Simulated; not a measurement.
# Minibands of ZrS2/MgBr2 superlattices, part 3 of 4

How do the layer thicknesses change the gap of ZrS2/MgBr2? The crystals are ZrS2 1T layers and MgBr2 1T layers, on a common net of side 3.83 Å (+4.4 % and +0.0 % against typed lattice constants near PBE's). Layer spacings come from each crystal relaxed along the normal on that net, and the joins take the mean spacing. The stacks are then relaxed. The first steps treat the bulk crystals alone. r2SCAN has lattice constants of its own, so the true strain differs.

r2SCAN+D3(BJ) DFT, plane waves, PAW files (the session's first sound run).

So far, gap on path (eV): step 3 (the bulk crystal and its band edges, strain 0.0436, crystal ZrS2 1T layers) 1.35; step 5 (the bulk crystal and its band edges, strain 0, crystal MgBr2 1T layers) 5.20.

### Step 7. Band edges of the superlattice, atomic layers of each crystal 3×12

This step: r2SCAN DFT, plane waves, PAW files.

The band edges of this cell are searched, off the mesh as well. The next step's energy window follows from its gap.

input.yaml

```yaml
crystal:
  lattice:
    - [3.83, 0.0, 0.0]
    - [-1.915, 3.3168772965, 0.0]
    - [0.0, 0.0, 30.7814203572]
  atoms:
    - { symbol: S, position: [0.3333333333, 0.6666666667, 0.0] }
    - { symbol: Zr, position: [0.0, 0.0, 0.0443322279] }
    - { symbol: S, position: [0.6666666667, 0.3333333333, 0.0886644558] }
    - { symbol: Br, position: [0.3333333333, 0.6666666667, 0.190385057] }
    - { symbol: Mg, position: [0.0, 0.0, 0.2389972985] }
    - { symbol: Br, position: [0.6666666667, 0.3333333333, 0.28760954] }
    - { symbol: Br, position: [0.3333333333, 0.6666666667, 0.3939416766] }
    - { symbol: Mg, position: [0.0, 0.0, 0.4425539181] }
    - { symbol: Br, position: [0.6666666667, 0.3333333333, 0.4911661596] }
    - { symbol: Br, position: [0.3333333333, 0.6666666667, 0.5974982962] }
    - { symbol: Mg, position: [0.0, 0.0, 0.6461105377] }
    - { symbol: Br, position: [0.6666666667, 0.3333333333, 0.6947227792] }
    - { symbol: Br, position: [0.3333333333, 0.6666666667, 0.8010549158] }
    - { symbol: Mg, position: [0.0, 0.0, 0.8496671573] }
    - { symbol: Br, position: [0.6666666667, 0.3333333333, 0.8982793988] }
kpoints:
  mp_grid: { grid: [8, 8, 2] }
  band_path: { path: [VBM, CBM], npoints: 24 }
scf:
  occupations: { method: fixed }
  max_iter: 120
hamiltonian:
  xc: r2scan
output:
  eigenvalues: true
  write_potential: true
  write_density: true
  volumetric_format: npy
  elf: true
```

Started as:

```
$ dft run input.yaml --threads 4 --pin off --max-ram 10240MiB --backend cpu --events-out ev --progress --plain --runs-dir out
```

Numbers of over 12 decimals in the logs are rounded to 6 here.

Output:

```text
[...]
Crystal: 15 atoms, lattice volume = 391.036 Å³
Basis set: ecut = 500 eV, 9791 PW (Γ), exchange–correlation on 120×120×900 points (64 copies of the dense FFT grid, shifted against one another)
Bands: 75, of which v1, the nominal top of the filled ones, is band 60 counted from 1 (59 counted from 0)
Symmetry: 12 space group operations
[...]
k-points: 20 of 128
[...]
SCF iter   1: F=—  HF=-36080.840472 eV  |F-HF|=—  |Δ(HF+E_count)|=         —  Δρ=5.30e-3  dr2=2.15e-1  dr2_τ=6.20e-2  ethr=1.77e-3  ⟨swp⟩=5.0  Hψ=4960  notcnv=0  defer=256
[...]
SCF iter   8: F=-36080.987334 eV  HF=-36080.987334 eV  |F-HF|=1.06e-9  |Δ(HF+E_count)|=   4.43e-8  Δρ=9.16e-7  dr2=5.44e-9  dr2_τ=1.79e-10  ethr=8.33e-11  ⟨swp⟩=15.5  Hψ=7690  notcnv=0
SCF 1 converged in 8 iterations: F = -36080.987334 eV  dr2 = 5.44e-9
[...]
SCF converged after 8 iterations
Free energy (F): -36080.987334 eV
[...]
Internal energy: -36080.987334 eV  (E = F + TS)
E sigma→0 (E₀):  -36080.987334 eV
Fermi energy:    3.608736 eV
[...]
--- Band table (eV; the first three rows and the last of 20) ---
  k-point 0: bands = [... 56 lower, 2.7076, 3.4491, 3.4838, 3.4838, 5.5683, 5.5683, 6.8508, 8.1991, ... 11 higher]
  k-point 1: bands = [... 56 lower, 2.8002, 3.4412, 3.4838, 3.4838, 5.5683, 5.5683, 6.8509, 8.2186, ... 11 higher]
  k-point 2: bands = [... 56 lower, 2.7588, 2.8083, 3.1605, 3.5761, 5.7027, 5.9945, 7.0090, 8.6066, ... 11 higher]
  k-point 19: bands = [... 56 lower, 2.2411, 2.2616, 2.3337, 2.5219, 6.0269, 7.0055, 7.0615, 8.8569, ... 11 higher]
```

Wall time 2.5 min (4 threads of AMD EPYC 7R43, shared host); peak memory 2.1 GiB.

Numbers from this step:

- free energy: -36080.9873 eV
- gap on the k-mesh: 1.845 eV
- gap on path: 1.826 eV, by band count; negative where bands overlap
- edge places on path: 0, 0.6809 1/A along the path

Electronic bands along the path, in eV, zero at the Fermi level (highest filled level under fixed occupations); v1 is the highest filled band, c1 the lowest empty one:

```csv
point,v4,v3,v2,v1,c1,c2,c3,c4
VBM,-0.94,-0.88,-0.80,0.02,2.40,2.42,3.53,4.91
halfway,-1.18,-1.16,-1.13,-0.39,2.04,3.24,3.60,5.22
CBM,-1.33,-1.29,-1.12,-0.78,1.84,3.39,3.47,5.29
```

Electrostatic potential energy in the ca plane at fractional y = 0.000, with atoms of Zr and Mg within 0.2 Å of it. With pseudopotentials it is smooth inside the atoms' cores, unlike the true potential.

Values in eV, 6 rows by 16 columns, each cell a mean:
```
-13 -52  -9   8  10   9  -3 -39   0   9  10   9   3 -35 -10   8
  2  -9   3   9  10   8   5   0   5   8  10   9   6   0   4   8
  5   6   5   8  10   6   5   7   5   6  10   7   5   7   6   5
  5   4   5   8  10   7   6   6   5   7  10   8   5   6   6   6
 -1 -21   0   9  10   9   3  -7   4   9  10   9   6  -6   1   8
-17 -57 -13   8  10   9  -5 -51  -2   9  10   9   3 -45 -16   8
```
Columns run along c (16.0 Å, from fractional 0.00 to 0.52 of the cell; values clipped at the 3rd and 97th percentile), rows up along a (3.8 Å). Atoms in or near the plane, at fractional coordinates: Zr at (0.04, 0.00), Mg at (0.24, 0.00), Mg at (0.44, 0.00).

ELF in the ca plane at fractional y = 0.000, with atoms of Zr and Mg within 0.2 Å of it. It is the smooth field of the valence electrons, not physical close to the nuclei.

Values, 6 rows by 16 columns, each cell a mean:
```
0.34 0.68 0.30 0.07 0.01 0.08 0.12 0.33 0.10 0.07 0.01 0.05 0.10 0.29 0.15 0.10
0.37 0.28 0.39 0.39 0.05 0.48 0.48 0.09 0.51 0.46 0.04 0.37 0.57 0.12 0.38 0.54
0.68 0.24 0.70 0.61 0.12 0.73 0.70 0.19 0.73 0.72 0.10 0.62 0.77 0.25 0.60 0.77
0.62 0.19 0.65 0.57 0.10 0.70 0.68 0.18 0.71 0.68 0.09 0.58 0.75 0.24 0.58 0.74
0.30 0.48 0.30 0.28 0.03 0.33 0.33 0.11 0.35 0.31 0.03 0.24 0.41 0.12 0.26 0.39
0.39 0.55 0.33 0.04 0.01 0.04 0.11 0.35 0.09 0.03 0.00 0.02 0.05 0.32 0.17 0.05
```
Columns run along c (16.0 Å, from fractional 0.00 to 0.52 of the cell), rows up along a (3.8 Å). Atoms in or near the plane, at fractional coordinates: Zr at (0.04, 0.00), Mg at (0.24, 0.00), Mg at (0.44, 0.00).

Valence density in the ca plane at fractional y = 0.000, with atoms of Zr and Mg within 0.2 Å of it. It is the smooth field of the valence electrons, not physical close to the nuclei.

Ten steps, logarithmic in the rise over the least value, from '0' (0 e/Å³) to '9' (25 e/Å³), each cell a mean:
```
02566520000000000027871000000000000168830000
01344310000000000002320000000000000013210000
11122111000000001100000110000000011000001100
11111111100000011110001111000000111100011111
11100111110000112110001121100001121100011211
11100111110000111110001111100000111100011111
11111111100000011110001111000000111100001110
11233211000000000000100000000000000001100000
02455420000000000015651000000000000046520000
03555530000000000038982000000000000179940000
```
Columns run along c (16.0 Å, from fractional 0.00 to 0.52 of the cell), rows up along a (3.8 Å). Atoms in or near the plane, at fractional coordinates: Zr at (0.04, 0.00), Mg at (0.24, 0.00), Mg at (0.44, 0.00).

The searched edges give 1.83 eV, against 1.84 eV on the mesh.

### Step 8. Minibands and complex bands along the stacking, atomic layers of each crystal 3×12, gap between the searched band edges 1.82605 eV

This step: r2SCAN DFT, plane waves, PAW files; complex bands by layer matching along the plane's normal.

The whole cell is now the period, so open channels are minibands and Im kz is the decay through the stack.

input.yaml, as its differences from that of step 7:

```diff
@@ -23,3 +23,2 @@
   mp_grid: { grid: [8, 8, 2] }
-  band_path: { path: [VBM, CBM], npoints: 24 }
 scf:
@@ -31,5 +30,6 @@
   eigenvalues: true
-  write_potential: true
-  write_density: true
-  volumetric_format: npy
-  elf: true
+  transmission:
+    leads: [[0, 0]]
+    kpoints: [[0.0, 0.0], [0.0, -0.5]]
+    e_range: [-1.5, 3.33]
+    de: 0.07
```

Output:

```text
[...]
Crystal: 15 atoms, lattice volume = 391.036 Å³
Basis set: ecut = 500 eV, 9791 PW (Γ), exchange–correlation on 120×120×900 points (64 copies of the dense FFT grid, shifted against one another)
Bands: 75, of which v1, the nominal top of the filled ones, is band 60 counted from 1 (59 counted from 0)
Symmetry: 12 space group operations
[...]
k-points: 20 of 128
[...]
SCF iter   1: F=—  HF=-36080.840472 eV  |F-HF|=—  |Δ(HF+E_count)|=         —  Δρ=5.30e-3  dr2=2.15e-1  dr2_τ=6.20e-2  ethr=1.77e-3  ⟨swp⟩=5.0  Hψ=4960  notcnv=0  defer=256
[...]
SCF iter   8: F=-36080.987334 eV  HF=-36080.987334 eV  |F-HF|=1.06e-9  |Δ(HF+E_count)|=   4.43e-8  Δρ=9.16e-7  dr2=5.44e-9  dr2_τ=1.79e-10  ethr=8.33e-11  ⟨swp⟩=15.5  Hψ=7690  notcnv=0
SCF 1 converged in 8 iterations: F = -36080.987334 eV  dr2 = 5.44e-9
[...]
transmission: 52 of 104 steps passed
transmission: 104 of 104 steps passed
SCF converged after 8 iterations
Free energy (F): -36080.987334 eV
[...]
Internal energy: -36080.987334 eV  (E = F + TS)
E sigma→0 (E₀):  -36080.987334 eV
Fermi energy:    3.608736 eV
[...]
--- Band table (eV; the first three rows and the last of 20) ---
  k-point 0: bands = [... 56 lower, 2.7076, 3.4491, 3.4838, 3.4838, 5.5683, 5.5683, 6.8508, 8.1991, ... 11 higher]
  k-point 1: bands = [... 56 lower, 2.8002, 3.4412, 3.4838, 3.4838, 5.5683, 5.5683, 6.8509, 8.2186, ... 11 higher]
  k-point 2: bands = [... 56 lower, 2.7588, 2.8083, 3.1605, 3.5761, 5.7027, 5.9945, 7.0090, 8.6066, ... 11 higher]
  k-point 19: bands = [... 56 lower, 2.2411, 2.2616, 2.3337, 2.5219, 6.0269, 7.0055, 7.0615, 8.8569, ... 11 higher]
--- Transmission ---
  basis      : 127 plane waves across, 52 finite elements along
  points     : 2, as listed
  energies   : 70 from -1.500000 to 3.330000 eV about the Fermi level, 0.070000 eV apart; the leads are filled to 0.922339 eV, and channels, transmission and decay are at 0.950000 eV
  crystal 0  : Br8Mg4S2Zr1, at the sites [0, 0], period 30.7814 Å: whole cells are its period
    offset         : up to 0.0000 Å between an atom of the period and one for which it stands
    channels       : 0.000000e0 a spin
    conductance    : none, the energies end too early or step too widely for 300 K: set another output.transmission.e_range or a lower de, or, where they end at an eighth of basis.ecutwfc, a higher one
    slowest decay  : 0.2795 /Å at (0.0000, 0.0000)
```

It took 80 s on 4 threads; peak memory 2.1 GiB.

This step gave:

```yaml
decay_constant_at_the_filling_level_zone_centre: 0.2795 Å⁻¹
decay_constant_at_the_filling_level_slowest_listed_point: 0.2795 Å⁻¹
```

Lower lead, k parallel (0, 0); values up to 0.5855 1/Å, a degenerate pair printed once or twice; energies at which all values exceed this have no row. Table of Im kz of the slowest decaying states by energy, zero at the highest filled level on the SCF mesh:

```csv
energy (eV),decay 1 (Å⁻¹),decay 2 (Å⁻¹)
-1.50,0.479,-
-1.36,0.0215,0.281
-1.22,0.233,-
-1.08,0.00672,0.282
-1.01,0.0300,0.217
-0.87,0.261,-
-0.73,0.0676,0.442
-0.59,0.103,0.527
-0.45,0.120,0.581
-0.31,0.121,-
-0.17,0.0329,-
-0.03,0.152,-
0.04,0.172,-
0.18,0.201,-
0.32,0.222,-
0.46,0.239,-
0.60,0.253,-
0.74,0.265,-
0.88,0.275,-
0.95,0.279,-
1.09,0.287,-
1.23,0.294,-
1.37,0.299,-
1.51,0.303,-
1.65,0.306,-
1.79,0.308,-
1.86,0.308,-
2.00,0.309,-
2.14,0.309,-
2.28,0.307,-
2.42,0.304,-
2.56,0.300,-
2.70,0.294,-
2.84,0.286,-
2.91,0.281,-
3.05,0.266,-
3.19,0.227,-
3.33,0.251,-
```

Lower lead, k parallel (0, -0.5); values up to 0.5855 1/Å, a degenerate pair printed once or twice; energies at which all values exceed this have no row. Table of Im kz of the slowest decaying states by energy, zero at the highest filled level on the SCF mesh:

```csv
energy (eV),decay 1 (Å⁻¹),decay 2 (Å⁻¹),decay 3 (Å⁻¹)
-1.50,0.0853,0.125,-
-1.36,0.0276,0.154,0.177
-1.22,0.160,0.221,0.231
-1.08,0.234,0.260,0.262
-1.01,0.268,0.277,0.304
-0.87,0.269,0.300,0.385
-0.73,0.297,0.440,-
-0.59,0.336,0.482,-
-0.45,0.361,0.516,-
-0.31,0.379,0.544,-
-0.17,0.395,0.568,-
-0.03,0.408,-,-
0.04,0.413,-,-
0.18,0.423,-,-
0.32,0.432,-,-
0.46,0.439,-,-
0.60,0.445,-,-
0.74,0.450,-,-
0.88,0.454,-,-
0.95,0.455,-,-
1.09,0.458,-,-
1.23,0.459,-,-
1.37,0.458,-,-
1.51,0.456,-,-
1.65,0.450,-,-
1.79,0.433,-,-
1.86,0.374,0.454,-
2.00,0.436,0.473,-
2.14,0.451,0.487,-
2.28,0.460,0.503,-
2.42,0.467,0.531,-
2.56,0.474,0.543,-
2.70,0.487,-,-
2.84,0.477,-,-
2.91,0.474,-,-
3.05,0.469,-,-
3.19,0.468,-,-
3.33,0.440,0.496,-
```

At +0.95 eV, the grid energy nearest the filling level (the middle of the gap on the SCF mesh), the slowest state at the listed wavevectors decays with κ = 0.280 Å⁻¹, its amplitude falling by e over 3.6 Å.

### Step 9. Relaxing the interfaces, stack ZrS2 3 / MgBr2 6, atomic layers of each crystal 3×6

This step: r2SCAN+D3(BJ) DFT, plane waves, PAW files.

System of this step: ZrS2 (3) / MgBr2 (6). The cell holds 9 atoms: 2 S, 1 Zr, 4 Br and 2 Mg. Cell: a = 3.830 Å, b = 3.830 Å, c = 18.250 Å, α = 90.0°, β = 90.0°, γ = 120.0°. Regions: 0: ZrS2, 3 atoms (2 S and 1 Zr); 1: MgBr2, 6 atoms (4 Br and 2 Mg). The structure's axis is c.

The stack is relaxed at a fixed cell, since the spacings at the joins were only estimated. The total length stays as laid.

input.yaml

```yaml
crystal:
  lattice:
    - [3.83, 0.0, 0.0]
    - [-1.915, 3.3168772965, 0.0]
    - [0.0, 0.0, 18.249896608]
  atoms:
    - { symbol: S, position: [0.3333333333, 0.6666666667, 0.0] }
    - { symbol: Zr, position: [0.0, 0.0, 0.0747735163] }
    - { symbol: S, position: [0.6666666667, 0.3333333333, 0.1495470327] }
    - { symbol: Br, position: [0.3333333333, 0.6666666667, 0.3211153791] }
    - { symbol: Mg, position: [0.0, 0.0, 0.4031078349] }
    - { symbol: Br, position: [0.6666666667, 0.3333333333, 0.4851002907] }
    - { symbol: Br, position: [0.3333333333, 0.6666666667, 0.664446742] }
    - { symbol: Mg, position: [0.0, 0.0, 0.7464391978] }
    - { symbol: Br, position: [0.6666666667, 0.3333333333, 0.8284316535] }
kpoints:
  mp_grid: { grid: [8, 8, 2] }
scf:
  occupations: { method: fixed }
  max_iter: 120
hamiltonian:
  xc: r2scan
  dispersion: d3bj
output:
  eigenvalues: false
  forces: true
relax:
  f_tol: 0.02
  max_steps: 40
```

Output:

```text
[...]
Crystal: 9 atoms, lattice volume = 231.840 Å³
Basis set: ecut = 500 eV, 5785 PW (Γ), exchange–correlation on 120×120×540 points (64 copies of the dense FFT grid, shifted against one another)
Bands: 45, of which v1, the nominal top of the filled ones, is band 36 counted from 1 (35 counted from 0)
Symmetry: 12 space group operations
[...]
k-points: 20 of 128
[...]
SCF iter   1: F=—  HF=-21047.581634 eV  |F-HF|=—  |Δ(HF+E_count)|=         —  Δρ=5.72e-3  dr2=1.70e-1  dr2_τ=4.69e-2  ethr=1.77e-3  ⟨swp⟩=5.0  Hψ=3061  notcnv=0  defer=132
[...]
SCF iter   6: F=-21047.654002 eV  HF=-21047.654001 eV  |F-HF|=4.84e-7  |Δ(HF+E_count)|=   5.85e-6  Δρ=2.12e-5  dr2=1.45e-6  dr2_τ=6.82e-8  ethr=1.39e-8  ⟨swp⟩=5.0  Hψ=3454  notcnv=0
SCF 1 converged in 6 iterations: F = -21047.654002 eV  dr2 = 1.45e-6
[...]
relax step   1: F+E_penalty+E_count = -21047.65400198 eV  Δ(F+E_penalty+E_count) = +0.000e0 eV  max|allowed force component| = 9.510e-3 eV/Å  Δτ_max = 0.0000 Å  (6 SCF iters, dr2 threshold 1.00e-5 eV, accepted)
[...]
SCF iter   3: F=-21047.654002 eV  HF=-21047.654002 eV  |F-HF|=4.05e-9  |Δ(HF+E_count)|=   3.97e-7  Δρ=2.79e-6  dr2=4.50e-8  dr2_τ=3.96e-9  ethr=1.39e-10  ⟨swp⟩=3.0  Hψ=3459  notcnv=0
SCF 2 converged in 3 iterations: F = -21047.654002 eV  dr2 = 4.50e-8
relax step   2: F+E_penalty+E_count = -21047.65400231 eV  Δ(F+E_penalty+E_count) = -3.329e-7 eV  max|allowed force component| = 9.749e-3 eV/Å  Δτ_max = 0.0000 Å  (3 SCF iters, accepted)
[...]
SCF iter   2: F=-21047.654002 eV  HF=-21047.654002 eV  |F-HF|=5.09e-9  |Δ(HF+E_count)|=   4.71e-9  Δρ=1.73e-6  dr2=1.43e-8  dr2_τ=4.79e-10  ethr=6.23e-11  ⟨swp⟩=3.8  Hψ=2375  notcnv=0
SCF 3 converged in 2 iterations: F = -21047.654002 eV  dr2 = 1.43e-8
SCF converged after 2 iterations
Free energy (F): -21047.654002 eV
[...]
Internal energy: -21047.654002 eV  (E = F + TS)
E sigma→0 (E₀):  -21047.654002 eV
Fermi energy:    3.963464 eV
[...]
--- Forces (eV/Å), atoms counted from 1 ---
  atom   1  S      0.00000000     0.00000000    -0.00154950
  atom   2  Zr     0.00000000     0.00000000     0.00000000
  atom   3  S     -0.00000000    -0.00000000     0.00154950
  atom   4  Br    -0.00000000    -0.00000000     0.00976822
  atom   5  Mg     0.00000000     0.00000000    -0.00457302
  atom   6  Br     0.00000000     0.00000000    -0.00123866
  atom   7  Br    -0.00000000    -0.00000000     0.00123866
  atom   8  Mg    -0.00000000    -0.00000000     0.00457302
  atom   9  Br    -0.00000000     0.00000000    -0.00976822
  max |Σ_I F_I| component: 1.85e-17 eV/Å
--- Relaxed structure (2 steps of the walk, 2 accepted, 0 SCFs on fresh bases) ---
  F+E_penalty+E_count = -21047.65400231 eV   max|allowed force component| = 9.749e-3 eV/Å
  atoms:
    - { symbol: S, position: [0.333333, 0.666667, -1.6666671129625693e-11] }
    - { symbol: Zr, position: [0.0, 0.0, 0.074774] }
    - { symbol: S, position: [0.666667, 0.333333, 0.149547] }
    - { symbol: Br, position: [0.333333, 0.666667, 0.321115] }
    - { symbol: Mg, position: [0.0, 0.0, 0.403108] }
    - { symbol: Br, position: [0.666667, 0.333333, 0.485100] }
    - { symbol: Br, position: [0.333333, 0.666667, 0.664447] }
    - { symbol: Mg, position: [0.0, 0.0, 0.746439] }
    - { symbol: Br, position: [0.666667, 0.333333, 0.828432] }
[...]
```

Wall time 14 s (4 threads); peak memory 1.2 GiB.

Hardly anything moved in the relaxation; the energy changed by under 0.2 meV an atom.

This step gave:

```yaml
free_energy: -21047.6540 eV
fermi_energy: 3.963 eV
```

The largest force component on a free atom ends at 0.0097 eV/Å.

### Step 10. Band edges of the superlattice, atomic layers of each crystal 3×6

This step: r2SCAN DFT, plane waves, PAW files.

Another period, with its own band edges.

input.yaml, as its differences from that of step 9:

```diff
@@ -17,2 +17,3 @@
   mp_grid: { grid: [8, 8, 2] }
+  band_path: { path: [VBM, CBM], npoints: 24 }
 scf:
@@ -22,8 +23,6 @@
   xc: r2scan
-  dispersion: d3bj
 output:
-  eigenvalues: false
-  forces: true
-relax:
-  f_tol: 0.02
-  max_steps: 40
+  eigenvalues: true
+  write_potential: true
+  write_density: true
+  volumetric_format: npy
```

Output:

```text
[...]
Crystal: 9 atoms, lattice volume = 231.840 Å³
Basis set: ecut = 500 eV, 5785 PW (Γ), exchange–correlation on 120×120×540 points (64 copies of the dense FFT grid, shifted against one another)
Bands: 45, of which v1, the nominal top of the filled ones, is band 36 counted from 1 (35 counted from 0)
Symmetry: 12 space group operations
[...]
k-points: 20 of 128
[...]
SCF iter   1: F=—  HF=-21046.390353 eV  |F-HF|=—  |Δ(HF+E_count)|=         —  Δρ=5.72e-3  dr2=1.70e-1  dr2_τ=4.69e-2  ethr=1.77e-3  ⟨swp⟩=5.0  Hψ=3061  notcnv=0  defer=132
[...]
SCF iter   7: F=-21046.462721 eV  HF=-21046.462721 eV  |F-HF|=7.35e-10  |Δ(HF+E_count)|=   8.54e-7  Δρ=4.23e-6  dr2=7.60e-8  dr2_τ=2.47e-9  ethr=1.39e-10  ⟨swp⟩=13.4  Hψ=4635  notcnv=0
SCF 1 converged in 7 iterations: F = -21046.462721 eV  dr2 = 7.60e-8
[...]
SCF converged after 7 iterations
Free energy (F): -21046.462721 eV
[...]
Internal energy: -21046.462721 eV  (E = F + TS)
E sigma→0 (E₀):  -21046.462721 eV
Fermi energy:    3.963341 eV
[...]
--- Band table (eV; the first three rows and the last of 20) ---
  k-point 0: bands = [... 32 lower, 3.0437, 3.8382, 3.8382, 3.8453, 5.9227, 5.9227, 7.2024, 8.7047, ... 5 higher]
  k-point 1: bands = [... 32 lower, 3.0454, 3.7438, 3.8382, 3.8382, 5.9227, 5.9227, 7.2082, 8.7822, ... 5 higher]
  k-point 2: bands = [... 32 lower, 2.9979, 3.1273, 3.5150, 3.9443, 6.0572, 6.3489, 7.3619, 8.9783, ... 5 higher]
  k-point 19: bands = [... 32 lower, 2.4091, 2.4936, 2.6752, 2.8878, 6.3813, 7.3596, 7.4160, 9.2089, ... 5 higher]
```

Wall time 34 s (4 threads); peak memory 1.2 GiB; 2.2 min of CPU time.

Numbers from this step:

```yaml
free_energy: -21046.4627 eV
gap_on_the_k_mesh: 1.844 eV
gap_on_path: 1.822 eV, by band count; negative where bands overlap
edge_places_on_path: 0, 0.6732 1/A along the path
```

The electronic bands at the labelled points (eV, zero at the Fermi level (highest filled level under fixed occupations); # counts the bands kept):

```csv
point,#15,#16,#17,#18,#19,#20,#21,#22
VBM,-1.08,-1.02,-0.80,0.02,2.40,2.42,3.53,4.91
halfway,-1.25,-1.18,-1.13,-0.39,2.04,3.24,3.60,5.22
CBM,-1.45,-1.32,-1.12,-0.77,1.84,3.39,3.47,5.31
```

The searched edges give 1.82 eV, under the 1.84 eV of the mesh, which misses an edge.

(Continued in part 4 of 4.)

[Logs are printed without paths, hosts, clocks, repeated set-up lines and the standing remarks that a program may print on its own settings, such as how far it seeks lower states.]

[Hosts, paths, dates, database ids (printed as entryN), source tags and the programs' standing remarks are cut or masked in the printed files.]
